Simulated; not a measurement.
# Dielectric response of Na2S (111) films, part 2 of 2

Wanted: ε of antifluorite Na2S (111) by finite fields on slabs, and the band edges against the vacuum where run.

Plane-wave DFT, PBE, built-in PAW (the session's first sound run).

So far, gap on the k-mesh (eV): step 2 (relaxing the slab, 6 atoms, units 2) 2.39; step 10 (atoms held, 9 atoms, units 3, field 0.1 V/Å) 2.26; step 11 (single point, 9 atoms, units 3, field -0.1 V/Å) 2.26; step 13 (field on, atoms free, 9 atoms, units 3, field 0.05 V/Å) 2.39; step 14 (relaxing in the field, 9 atoms, units 3, field -0.05 V/Å) 2.39.

## Step 16: Relaxation, 15 atoms, units 5

This step: plane-wave DFT, PBE, built-in PAW.

System of this step: Na2S (111), 5 units. The cell holds 15 atoms: 10 Na and 5 S. Cell: a = 4.624 Å, b = 4.624 Å, c = 34.991 Å, α = 90.0°, β = 90.0°, γ = 120.0°. It derives from Na2S (antifluorite Na2S). Vacuum lies along c.

input.yaml reads:

```yaml
crystal:
  lattice:
    - [4.62447835, 0.0, 0.0]
    - [-2.31223917, 4.00491573, 0.0]
    - [0.0, 0.0, 34.9914184223]
  atoms:
    - { symbol: Na, position: [0.66666667, 0.33333333, 0.2572059209] }
    - { symbol: S, position: [0.33333333, 0.66666667, 0.2841830408] }
    - { symbol: Na, position: [0.0, 0.0, 0.3111601607] }
    - { symbol: Na, position: [0.33333333, 0.66666667, 0.3651144005] }
    - { symbol: S, position: [0.0, 0.0, 0.3920915204] }
    - { symbol: Na, position: [0.66666667, 0.33333333, 0.4190686403] }
    - { symbol: Na, position: [0.0, 0.0, 0.4730228801] }
    - { symbol: S, position: [0.66666667, 0.33333333, 0.5] }
    - { symbol: Na, position: [0.33333333, 0.66666667, 0.5269771199] }
    - { symbol: Na, position: [0.66666667, 0.33333333, 0.5809313597] }
    - { symbol: S, position: [0.33333333, 0.66666667, 0.6079084796] }
    - { symbol: Na, position: [0.0, 0.0, 0.6348855995] }
    - { symbol: Na, position: [0.33333333, 0.66666667, 0.6888398393] }
    - { symbol: S, position: [0.0, 0.0, 0.7158169592] }
    - { symbol: Na, position: [0.66666667, 0.33333333, 0.7427940791] }
kpoints:
  mp_grid: { grid: [6, 6, 1] }
hamiltonian:
  xc: pbe
scf:
  occupations: { method: fixed }
  convergence: { dr2_threshold: 1.0e-09 }
efield:
  axis: 3
  dipole_correction: true
  ramp_position: 0.97
  ramp_width: 0.06
relax:
  f_tol: 0.003
  max_steps: 100
output:
  eigenvalues: true
  dos: { projected: true, e_range: [-7, 7] }
  write_potential: true
  write_density: true
  volumetric_format: npy
checkpoint:
  write: rel5.run
  compress: false
  write_wavefunctions: false
```

On the command line:

```
$ dft run input.yaml --threads 8 --pin off --max-ram 12288MiB --backend cpu --events-out ev --progress --plain --runs-dir out
```

Elapsed: 45 s, on 8 threads of Arm Neoverse N1, shared host; peak memory 1.6 GiB.

Step by step:

| step | energy less that of the first step (eV) | largest force component (eV/Å) |
| --- | --- | --- |
| 1 | 0.0000 | 0.2399 |
| 2 | -0.0204 | 0.0382 |
| 3 | -0.0211 | 0.0055 |
| 4 | -0.0211 | 0.0037 |
| 5 | -0.0212 | 0.0001 |

The run keeps the 6 symmetry operations that it works with, so distortions that break them were not tested.

The atoms that moved most (Å):

| atom | dx | dy | dz | length |
| --- | --- | --- | --- | --- |
| S2 | 0.000 | 0.000 | -0.075 | 0.075 |
| S14 | 0.000 | 0.000 | 0.075 | 0.075 |
| Na12 | 0.000 | 0.000 | 0.045 | 0.045 |
| Na4 | 0.000 | 0.000 | -0.045 | 0.045 |
| Na13 | 0.000 | 0.000 | 0.031 | 0.031 |
| Na3 | 0.000 | 0.000 | -0.031 | 0.031 |
| Na1 | 0.000 | 0.000 | 0.028 | 0.028 |
| Na15 | 0.000 | 0.000 | -0.028 | 0.028 |

Running mean over 3.776 Å of the planar mean; the ramp of the sawtooth is left out. The electron's electrostatic potential energy less the highest filled level by z:

| z (Å) | electron's electrostatic potential energy less the highest filled level (eV) |
| --- | --- |
| 4 | 4.01 |
| 5 | 4.01 |
| 6 | 3.97 |
| 7 | 3.49 |
| 8 | 1.87 |
| 9 | 0.390 |
| 10 | -0.246 |
| 11 | -0.359 |
| 12 | -0.212 |
| 13 | -0.240 |
| 14 | -0.237 |
| 15 | -0.203 |
| 16 | -0.210 |
| 17 | -0.232 |
| 18 | -0.232 |
| 19 | -0.210 |
| 20 | -0.203 |
| 21 | -0.237 |
| 22 | -0.240 |
| 23 | -0.213 |
| 24 | -0.360 |
| 25 | -0.244 |
| 26 | 0.402 |
| 27 | 1.88 |
| 28 | 3.50 |
| 29 | 3.98 |
| 30 | 4.01 |
| 31 | 4.01 |

The relaxation took 5 steps and lowered the energy by 0.021 eV; the largest force on the free atoms ends at 1.5e-4 eV/Å.

The gap is 2.42 eV, with the valence edge 4.01 eV and the conduction edge 1.60 eV under the upper vacuum level.

## Step 17: Single point, 15 atoms, units 5, field 0.1 V/Å

input.yaml reads:

```yaml
crystal:
  lattice:
    - [4.6244783498, -2.9e-09, 0.0]
    - [-2.3122391724, 4.0049157316, 0.0]
    - [0.0, 0.0, 34.9914184223]
  atoms:
    - { symbol: Na, position: [0.6666666667, 0.3333333333, 0.2580183132] }
    - { symbol: S, position: [0.3333333333, 0.6666666667, 0.2820330718] }
    - { symbol: Na, position: [0.0, 0.0, 0.3102626608] }
    - { symbol: Na, position: [0.3333333333, 0.6666666667, 0.3638277019] }
    - { symbol: S, position: [0.0, 0.0, 0.3913559286] }
    - { symbol: Na, position: [0.6666666667, 0.3333333333, 0.418578365] }
    - { symbol: Na, position: [0.0, 0.0, 0.472745279] }
    - { symbol: S, position: [0.6666666667, 0.3333333333, 0.4999999997] }
    - { symbol: Na, position: [0.3333333333, 0.6666666667, 0.5272547202] }
    - { symbol: Na, position: [0.6666666667, 0.3333333333, 0.5814216329] }
    - { symbol: S, position: [0.3333333333, 0.6666666667, 0.6086440713] }
    - { symbol: Na, position: [0.0, 0.0, 0.6361722994] }
    - { symbol: Na, position: [0.3333333333, 0.6666666667, 0.6897373401] }
    - { symbol: S, position: [0.0, 0.0, 0.7179669277] }
    - { symbol: Na, position: [0.6666666667, 0.3333333333, 0.7419816883] }
kpoints:
  mp_grid: { grid: [6, 6, 1] }
hamiltonian:
  xc: pbe
scf:
  occupations: { method: fixed }
  convergence: { dr2_threshold: 1.0e-10 }
efield:
  axis: 3
  dipole_correction: true
  ramp_position: 0.97
  ramp_width: 0.06
  amplitude: 0.1
output:
  write_potential: true
  write_density: true
  volumetric_format: npy
```

Elapsed: 12 s, on 8 threads; peak memory 1.6 GiB; 89 s of CPU time.

The dipole is 0.147 e·Å, and the gap on the mesh 2.070 eV.

## Step 18: Atoms held, 15 atoms, units 5, field -0.1 V/Å

input.yaml: that of step 17 with these lines changed.

```diff
@@ -33,3 +33,3 @@
   ramp_width: 0.06
-  amplitude: 0.1
+  amplitude: -0.1
 output:
```

Elapsed: 12 s, on 8 threads; peak memory 1.6 GiB.

The dipole is -0.147 e·Å, and the gap on the mesh 2.070 eV.

## Step 19: Response with the atoms held, 15 atoms, units 5

This step: plane-wave DFT, PBE, built-in PAW; response to a field along the normal, atoms held.

Local field over the applied field, running mean. From the potentials at -0.1 and 0.1 V/Å; running mean over 3.776 Å, taken twice. Table of local field over applied field by z:

| z (Å) | local field over applied field |
| --- | --- |
| 5 | 0.964 |
| 6 | 0.885 |
| 7 | 0.746 |
| 8 | 0.568 |
| 9 | 0.407 |
| 10 | 0.307 |
| 11 | 0.270 |
| 12 | 0.272 |
| 13 | 0.279 |
| 14 | 0.283 |
| 15 | 0.285 |
| 16 | 0.286 |
| 17 | 0.286 |
| 18 | 0.286 |
| 19 | 0.286 |
| 20 | 0.285 |
| 21 | 0.283 |
| 22 | 0.279 |
| 23 | 0.272 |
| 24 | 0.270 |
| 25 | 0.307 |
| 26 | 0.409 |
| 27 | 0.569 |
| 28 | 0.748 |
| 29 | 0.886 |
| 30 | 0.964 |

The induced dipole is that of a conductor 14.33 Å thick.

## Step 20: Relaxing in the field, 15 atoms, units 5, field 0.05 V/Å

This step: plane-wave DFT, PBE, built-in PAW.

input.yaml: that of step 18 with these lines changed.

```diff
@@ -33,3 +33,6 @@
   ramp_width: 0.06
-  amplitude: -0.1
+  amplitude: 0.05
+relax:
+  f_tol: 0.0006
+  max_steps: 70
 output:
```

The job ended after 21 s (8 threads; peak memory 1.8 GiB; 2.7 min of CPU time).

The relaxation took 3 steps and lowered the energy by 4.1e-4 eV; the largest force on the free atoms ends at 2.0e-4 eV/Å.

The dipole is 0.0897 e·Å, and the gap on the mesh 2.365 eV.

## Step 21: Field on, atoms free, 15 atoms, units 5, field -0.05 V/Å

input.yaml: that of step 20 with these lines changed.

```diff
@@ -33,3 +33,3 @@
   ramp_width: 0.06
-  amplitude: 0.05
+  amplitude: -0.05
 relax:
```

Run time: 21 s. Hardware: 8 threads; peak memory 1.7 GiB; 2.7 min of CPU time.

The relaxation took 3 steps and lowered the energy by 4.1e-4 eV; the largest force on the free atoms ends at 2.0e-4 eV/Å.

The dipole is -0.0897 e·Å, and the gap on the mesh 2.365 eV.

## Step 22: Response with the atoms relaxed, 15 atoms, units 5

This step: plane-wave DFT, PBE, built-in PAW; response to a field along the normal, atoms relaxed.

Local field over the applied field, running mean. From the potentials at -0.05 and 0.05 V/Å; running mean over 3.776 Å, taken twice. Local field over applied field against z:

| z (Å) | local field over applied field |
| --- | --- |
| 4.5 | 0.953 |
| 5.0 | 0.979 |
| 5.5 | 0.921 |
| 6.0 | 0.824 |
| 6.5 | 0.743 |
| 7.0 | 0.666 |
| 7.5 | 0.556 |
| 8.0 | 0.434 |
| 8.5 | 0.309 |
| 9.0 | 0.195 |
| 9.5 | 0.182 |
| 10.0 | 0.168 |
| 10.5 | 0.131 |
| 11.0 | 0.112 |
| 11.5 | 0.121 |
| 12.0 | 0.135 |
| 12.5 | 0.157 |
| 13.0 | 0.165 |
| 13.5 | 0.148 |
| 14.0 | 0.142 |
| 14.5 | 0.141 |
| 15.0 | 0.140 |
| 15.5 | 0.140 |
| 16.0 | 0.140 |
| 16.5 | 0.139 |
| 17.0 | 0.140 |
| 17.5 | 0.140 |
| 18.0 | 0.140 |
| 18.5 | 0.139 |
| 19.0 | 0.140 |
| 19.5 | 0.140 |
| 20.0 | 0.140 |
| 20.5 | 0.141 |
| 21.0 | 0.142 |
| 21.5 | 0.148 |
| 22.0 | 0.166 |
| 22.5 | 0.157 |
| 23.0 | 0.134 |
| 23.5 | 0.120 |
| 24.0 | 0.112 |
| 24.5 | 0.131 |
| 25.0 | 0.168 |
| 25.5 | 0.182 |
| 26.0 | 0.196 |
| 26.5 | 0.312 |
| 27.0 | 0.436 |
| 27.5 | 0.558 |
| 28.0 | 0.668 |
| 28.5 | 0.745 |
| 29.0 | 0.825 |
| 29.5 | 0.923 |
| 30.0 | 0.980 |
| 30.5 | 0.951 |

The induced dipole is that of a conductor 17.52 Å thick.

## Step 23: Electronic ε from the series

This step: plane-wave DFT, PBE, built-in PAW; permittivity from the thickness series, atoms held.

Each added layer adds t(1 − 1/ε) to the dipole term, so the slope against thickness gives ε without a choice of where the film ends.

Numbers from this step:

* slope: 0.7139
* intercept of the fit: 2.245 Å
* ε of the interior: 3.496

The equivalent conductor thickness by distance between the outer atoms:

| distance between the outer atoms (Å) | equivalent conductor thickness (Å) |
| --- | --- |
| 5.52 | 6.19 |
| 9.33 | 8.91 |
| 16.93 | 14.3 |

By hand, from the thinnest and the thickest film: slope = (14.335 − 6.188) / (16.935 − 5.524) = 0.714, so ε = 1/(1 − 0.714) = 3.50.

## Step 24: Static ε from the series

This step: plane-wave DFT, PBE, built-in PAW; permittivity from the thickness series, atoms relaxed.

The same fit for the relaxed films. The nearer its slope lies to 1, the more ε hangs on small errors.

This step gave:

| Item | Value |
| --- | --- |
| slope | 0.8594 |
| intercept of the fit | 2.967 Å |
| ε of the interior | 7.113 |

Equivalent conductor thickness against distance between the outer atoms:

| distance between the outer atoms (Å) | equivalent conductor thickness (Å) |
| --- | --- |
| 5.53 | 7.71 |
| 9.33 | 11.0 |
| 16.93 | 17.5 |

By hand, from the thinnest and the thickest film: slope = (17.520 − 7.714) / (16.935 − 5.525) = 0.859, so ε = 1/(1 − 0.859) = 7.11. One nm of such a film has the capacitance of 3.9/7.11 = 0.55 nm of SiO₂ (its equivalent oxide thickness).

## Step 25: The bulk crystal

This step: plane-wave DFT, PBE, built-in PAW.

System of this step: antifluorite Na2S. The structure is cubic, space group Fm-3m (No. 225). Conventional cell: a = 6.540 Å, b = 6.540 Å, c = 6.540 Å, α = 90.00°, β = 90.00°, γ = 90.00°. Nearest to S lie 8 Na at 2.83 Å. Nearest to Na lie 4 S at 2.83 Å. Farther neighbours and most contacts between anions are not listed.

Band edges are better read in the bulk than in a thin slab, where confinement and surface states shift them. The bulk run gives them against its mean potential.

input.yaml reads:

```yaml
crystal:
  lattice:
    - [0.0, 3.27, 3.27]
    - [3.27, 0.0, 3.27]
    - [3.27, 3.27, 0.0]
  atoms:
    - { symbol: S, position: [0.0, 0.0, 0.0] }
    - { symbol: Na, position: [0.25, 0.25, 0.25] }
    - { symbol: Na, position: [0.75, 0.75, 0.75] }
kpoints:
  mp_grid: { grid: [8, 8, 8] }
  band_path: { path: [VBM, CBM], npoints: 1 }
hamiltonian:
  xc: pbe
scf:
  occupations: { method: fixed }
  convergence: { dr2_threshold: 1.0e-09 }
output:
  eigenvalues: true
checkpoint:
  write: bulk.run
  compress: false
  write_wavefunctions: false
```

Elapsed: 1.3 s, on 8 threads; peak memory 0.34 GiB; 7 s of CPU time.

Numbers from this step:

```
gap on the k-mesh                  : 2.489 eV
gap along the path                 : 2.489 eV
smallest direct gap along the path : 2.489 eV
gap, the smaller of path and mesh  : 2.489 eV
```

The gap is 2.49 eV.

## Step 26: Band edges against the vacuum, levels PBE

This step: plane-wave DFT, PBE, built-in PAW; band edges against the vacuum, bulk levels by PBE.

System of this step: Na2S (111), 5 units. The cell holds 15 atoms: 10 Na and 5 S. Cell: a = 4.624 Å, b = 4.624 Å, c = 34.991 Å, α = 90.0°, β = 90.0°, γ = 120.0°. It derives from Na2S (antifluorite Na2S). Vacuum lies along c.

The averaged potential in the middle of the thickest slab ties the bulk's levels to the vacuum level.

align.yaml reads:

```yaml
surface:
  bulk: { run: bulk.run }
  slab: { run: rel5.run, axis: 3 }
  face: plus
  period: 3.77587
```

On the command line:

```
$ dft align-bands align.yaml -- --threads 8 --pin off
```

The job ended after 0.09 s (8 threads).

Numbers from this step:

- ionisation energy: 3.991 eV
- electron affinity: 1.502 eV
- slab level shift: -0.02375 eV

Check by hand: ionisation energy less affinity, 3.99 − (1.50) = 2.49 eV, is the bulk gap at this level.

The program warns that the averaged potential varies by 0.03 eV in the slab's middle, which these edges carry as an error.

## Step 27: The bulk with HSE06

This step: plane-wave DFT, HSE06, built-in PAW.

System of this step: antifluorite Na2S. It takes space group Fm-3m (No. 225, cubic). Conventional cell: a = 6.540 Å, b = 6.540 Å, c = 6.540 Å, α = 90.00°, β = 90.00°, γ = 90.00°. Nearest to S lie 8 Na at 2.83 Å. Nearest to Na lie 4 S at 2.83 Å. Farther neighbours and most contacts between anions are not listed.

A hybrid functional removes part of the gap error, and is affordable in the small bulk cell.

input.yaml, the sections that differ from step 25:

```yaml
kpoints:
  mp_grid: { grid: [6, 6, 6] }
hamiltonian:
  xc: hse06
scf:
  occupations: { method: fixed }
  convergence: { dr2_threshold: 1.0e-08 }
checkpoint:
  write: bulk-hse.run
  compress: false
  write_wavefunctions: false
# crystal, output: as in step 25
```

On the command line:

```
$ dft run input.yaml --threads 8 --pin off --max-ram 12288MiB --backend cpu --events-out ev --progress --plain --runs-dir out
```

Run time: 6 s. Hardware: 8 threads; peak memory 1.6 GiB; 39 s of CPU time.

Numbers from this step:

- gap on the k-mesh: 3.477 eV

The gap is 3.48 eV.

## Step 28: Band edges against the vacuum, levels HSE06

This step: plane-wave DFT, PBE, built-in PAW; band edges against the vacuum, bulk levels by HSE06.

System of this step: Na2S (111), 5 units. The cell holds 15 atoms: 10 Na and 5 S. Cell: a = 4.624 Å, b = 4.624 Å, c = 34.991 Å, α = 90.0°, β = 90.0°, γ = 120.0°. It derives from Na2S (antifluorite Na2S). Vacuum lies along c.

The same line-up with the hybrid's levels.

align.yaml reads:

```yaml
surface:
  bulk: { run: bulk.run, levels_from: { run: bulk-hse.run } }
  slab: { run: rel5.run, axis: 3 }
  face: plus
  period: 3.77587
```

On the command line:

```
$ dft align-bands align.yaml -- --threads 8 --pin off
```

Run time: 0.11 s. Hardware: 8 threads.

Numbers from this step:

| Property | Result |
| --- | --- |
| ionisation energy | 4.711 eV |
| electron affinity | 1.234 eV |

Check by hand: ionisation energy less affinity, 4.71 − (1.23) = 3.48 eV, is the bulk gap at this level.

The program warns that the averaged potential varies by 0.03 eV in the slab's middle, which these edges carry as an error.

## Step 29: A changed input

This step: plane-wave DFT, PBE, built-in PAW.

System of this step: Na2S (111), 2 units. The cell holds 6 atoms: 4 Na and 2 S. Its edges and angles: a = 4.624 Å, b = 4.624 Å, c = 23.664 Å, α = 90.0°, β = 90.0°, γ = 120.0°. It derives from Na2S (antifluorite Na2S). Vacuum lies along c.

An input spoilt on purpose, to show how the run answers: it repeats the earlier run at 0.1 V/Å, 2 units with efield.ramp_position from 0.97 to 0.475, and scf.max_iter set to 75.

input.yaml reads:

```yaml
crystal:
  lattice:
    - [4.6244783498, -2.9e-09, 0.0]
    - [-2.3122391724, 4.0049157316, 0.0]
    - [0.0, 0.0, 23.6638061408]
  atoms:
    - { symbol: Na, position: [0.6666666667, 0.3333333333, 0.3832767451] }
    - { symbol: S, position: [0.3333333333, 0.6666666667, 0.4186917241] }
    - { symbol: Na, position: [0.0, 0.0, 0.4608339681] }
    - { symbol: Na, position: [0.3333333333, 0.6666666667, 0.5391660331] }
    - { symbol: S, position: [0.0, 0.0, 0.5813082763] }
    - { symbol: Na, position: [0.6666666667, 0.3333333333, 0.6167232534] }
kpoints:
  mp_grid: { grid: [6, 6, 1] }
hamiltonian:
  xc: pbe
scf:
  occupations: { method: fixed }
  convergence: { dr2_threshold: 1.0e-10 }
  max_iter: 75
efield:
  axis: 3
  dipole_correction: true
  ramp_position: 0.475
  ramp_width: 0.06
  amplitude: 0.1
output:
  write_potential: true
  write_density: true
  volumetric_format: npy
```

On the command line:

```
$ dft run input.yaml --threads 8 --pin off --max-ram 12288MiB --backend cpu --events-out ev --progress --plain --runs-dir out
```

Run time: 0.17 s. Hardware: 8 threads; peak memory 0.34 GiB.

The input was rejected at the start.

The program's message: “Error: efield: ion 3 (Na) at fractional coordinate 0.5392 along the field axis lies inside the sawtooth ramp with 2 of the planes that the density is read on at each end, [0.4625, 0.5475] — the ramp m …”

The fault put into the input: the ramp among the atoms.

## Step 30: A changed input

An input spoilt on purpose, to show how the run answers: it repeats the earlier run at 0.1 V/Å, 2 units with efield.axis from 3 to 0, and scf.max_iter set to 75.

input.yaml: that of step 29 with these lines changed.

```diff
@@ -21,5 +21,5 @@
 efield:
-  axis: 3
+  axis: 0
   dipole_correction: true
-  ramp_position: 0.475
+  ramp_position: 0.97
   ramp_width: 0.06
```

It took 0.03 s on 8 threads; peak memory 0.03 GiB.

The program refused the input before any cycle.

The program's message: “Error: invalid value for `efield.axis`: must be in [1, 3]; got 0”

The fault put into the input: an axis of 0, outside the range 1 to 3.

## Step 31: Outcome

```json
{
  "electronic ε from the thickness series": "3.50",
  "static ε from the thickness series": "7.11",
  "local electronic ε, middle of 5 units": "3.49",
  "ionisation energy, levels by PBE": "3.99 eV",
  "electron affinity, levels by PBE": "1.50 eV",
  "ionisation energy, levels by HSE06": "4.71 eV",
  "electron affinity, levels by HSE06": "1.23 eV"
}
```

In words: The films give an electronic ε of 3.50 and a static ε of 7.11. The slope of the series and the field inside the thickest film give 3.50 and 3.49, in agreement. Ions raise ε from 3.50 to 7.11. HSE06 levels deepen the valence edge by 0.72 eV on the same PBE surface dipole. The alignment warns that the averaged potential still varies by 0.03 eV in the slab's middle, which the band edges carry as an error. The in-plane lattice constants are held at typed bulk values. Semilocal functionals tend to overestimate the electronic ε a little.

[Logs are printed without paths, hosts, clocks, repeated set-up lines and the standing remarks that a program may print on its own settings, such as how far it seeks lower states.]

[Hosts, paths, dates, database ids (printed as entryN), source tags and the programs' standing remarks are cut or masked in the printed files.]

[Maps of the electrostatic potential energy from the program leave out the sawtooth potential of an applied field or a dipole correction, so their vacuum need not be flat; planar profiles and work functions include it.]
